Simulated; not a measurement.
### Work function of Al(111): what the settings cost and change

The cell holds 7 atoms: 7 Al. Cell: a = 2.864 Å, b = 2.864 Å, c = 32.030 Å, α = 90.0°, β = 90.0°, γ = 60.0°. Vacuum lies along c.

```xyz
7
Lattice="2.8638 0.0000 0.0000 1.4319 2.4801 0.0000 0.0000 0.0000 32.0296" Properties=species:S:1:pos:R:3
Al    0.0000    0.0000    9.0000
Al    1.4319    0.8267   11.3383
Al    2.8638    1.6534   13.6765
Al    0.0000    0.0000   16.0148
Al    1.4319    0.8267   18.3531
Al    2.8638    1.6534   20.6913
Al    0.0000    0.0000   23.0296
```

| Item | Value |
| --- | --- |
| method | plane-wave DFT, PBE, built-in PAW (and 7 further levels or steps) |
| program | unnamed code |
| settings of one run | metal Al, face 111, setting PBE, built-in PAW (420 eV) |
| cost | 10 runs, 96 s in all on 2 threads of Arm Neoverse V2, shared host (the runs of this entry) |
| notes | The program’s warnings: xc potential rough in thin density. The ladder’s slabs use the tabulated experimental lattice constant (two decimals; a low-temperature value for the alkali metals). |
| work function, PBE, built-in PAW (420 eV) | 4.039 eV |
| work function, LDA, built-in PAW (420 eV) | 4.207 eV |
| work function, RPBE, built-in PAW (420 eV) | 3.965 eV |
| work function, r2SCAN, built-in PAW (500 eV) | 4.086 eV |
| work function, LDA, norm-conserving (599 eV) | 4.210 eV |
| work function, PBE, all layers relaxed | 4.034 eV |

PBE on the default files gives 4.04 eV, and the settings tried spread the value from 3.96 to 4.21 eV. At one geometry LDA lies 0.17 eV above PBE.

[Logs are printed without paths, hosts, clocks, repeated set-up lines and the standing remarks that a program may print on its own settings, such as how far it seeks lower states.]

[Hosts, paths, dates, database ids (printed as entryN), source tags and the programs' standing remarks are cut or masked in the printed files.]

[Maps of the electrostatic potential energy from the program leave out the sawtooth potential of an applied field or a dipole correction, so their vacuum need not be flat; planar profiles and work functions include it.]
